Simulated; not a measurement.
# Calculated records

```
! title: The stack of 2H-WS2 under Nb2CCl2 MXene, upper layer turned by 180° under a gate
! method: plane-wave DFT, PBE-D3(BJ), built-in PAW (and 2 further levels or steps)
! program: unnamed code
! settings of one run: cutoff 420 eV, 42×42×1 k-mesh, Fermi-Dirac occupations, smearing width 0.05 eV, 2 layers, stack of 2H-WS2 under Nb2CCl2 MXene, upper layer turned by 180°, gates one, above, added electrons 0, PAW set soft 2, distance from the layer to a gate 5 Å
! cost: 10 runs, 64 min in all on 4 threads of Arm Neoverse V1, shared host (the runs of this entry)
! notes: The program’s warnings: xc potential rough in thin density. The main runs have no spin polarisation; a magnetic state could lie lower and would change these results. Spin-orbit coupling is left out, which matters for the bands of elements this heavy. The MXene’s terminations sit over the metal atoms of its far layer; the site over carbon or nitrogen, which some compounds prefer, was not run.
! gap with uncharged gates: none
! gate voltage at 10×10¹³ holes per cm²: -7.84 V
! gate voltage at 10×10¹³ electrons per cm²: +7.48 V
! total capacitance near 6.5×10¹³ holes per cm²: 2.03 µF/cm²
CELL_PARAMETERS angstrom
3.23624 0.00000 0.00000
-1.61812 2.80267 0.00000
0.00000 0.00000 54.34649
ATOMIC_POSITIONS crystal
S 0.33333 0.66667 0.39009
W 0.00000 0.00000 0.41860
S 0.33333 0.66667 0.44705
Cl 0.00000 0.00000 0.50261
Nb 0.66667 0.33333 0.53589
C 0.33333 0.66667 0.55619
Nb 0.00000 0.00000 0.57641
Cl 0.66667 0.33333 0.60991
```

[Logs are printed without paths, hosts, clocks, repeated set-up lines and the standing remarks that a program may print on its own settings, such as how far it seeks lower states.]

[Hosts, paths, dates, database ids (printed as entryN), source tags and the programs' standing remarks are cut or masked in the printed files.]

[Maps of the electrostatic potential energy from the program leave out the sawtooth potential of an applied field or a dipole correction, so their vacuum need not be flat; planar profiles and work functions include it.]
